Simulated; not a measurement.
# Gate voltage at the highest density: 1T-PbClBr monolayer

A layer charged from one gate needs a voltage that grows with the carrier density; the slope is e over the total capacitance.

**Method.** Plane waves with PAW datasets (the program's set soft_2), PBE-D3(BJ); isolated slab, charged sheet 4 Å from the outer atoms behind model barriers, atoms held, Fermi-Dirac smearing of 0.05 eV. The voltage is that of the gate against the layer's Fermi level, from the uncharged case, which has a gap of 2.99 eV.

| run | added electrons (10¹³ per cm²) | gate voltage (V) |
| --- | --- | --- |
| run 1 | −1.00 | −2.05 |
| run 2 | −2.00 | −2.72 |
| run 3 | −4.00 | −4.01 |
| run 4 | −7.00 | −5.93 |
| run 5 | −11.00 | ? |

Q: Estimate the withheld value from the rows shown.

A least-squares line through the 4 rows shown has slope 0.6455 and intercept −1.4183; no row lies more than 0.01 V off it. The capacitance is 1.602/0.6455 = 2.48 µF/cm², against 2.21 µF/cm² for plates 4 Å apart in vacuum; it is the larger, as where the added charge has its centre outside the outer atoms (not examined here). The intercept is mostly the shift of the Fermi level from inside the gap to the band edge. At −11.00 it gives 0.6455 × (−11.00) + (−1.4183) = −8.52 V, beyond the rows fitted. Rounding and scatter of the rows alone allow about ±0.035 V there.

The run itself gives −8.48 V: a miss of +0.04 V, or 0.5 % of the value. The capacitance rises a little towards the highest density.

Caveats: The gates are model sheets, not atoms, and low densities sample few k-points. Spin-orbit coupling is left out, which changes the bands of elements this heavy.

Measured cost of this study's runs, whether or not they are used above (PBE-D3(BJ), PbBrCl, 3 atoms, cutoff 420 eV), all on 4 threads of Intel Xeon 6975P-C (Granite Rapids), shared host:

| run | charge | k-mesh | wall time |
| --- | --- | --- | --- |
| cell relaxation | 0 | 12×12×1 | 31 s |
| SCF, bands and DOS | 0 | 36×36×1 | 28 s |
| SCF | +0.016467 | 36×36×1 | 28 s |
| SCF | +0.032935 | 36×36×1 | 26 s |
| SCF | +0.065869 | 36×36×1 | 28 s |
| SCF | +0.115272 | 36×36×1 | 31 s |
| SCF | +0.181141 | 36×36×1 | 31 s |
| SCF, bands and DOS | -0.032935 | 36×36×1 | 36 s |
| SCF, bands and DOS | -0.098804 | 36×36×1 | 32 s |
| relaxation of atoms | -0.098804 | 18×18×1 | 20 s |
| relaxation of atoms | -0.032935 | 18×18×1 | 17 s |
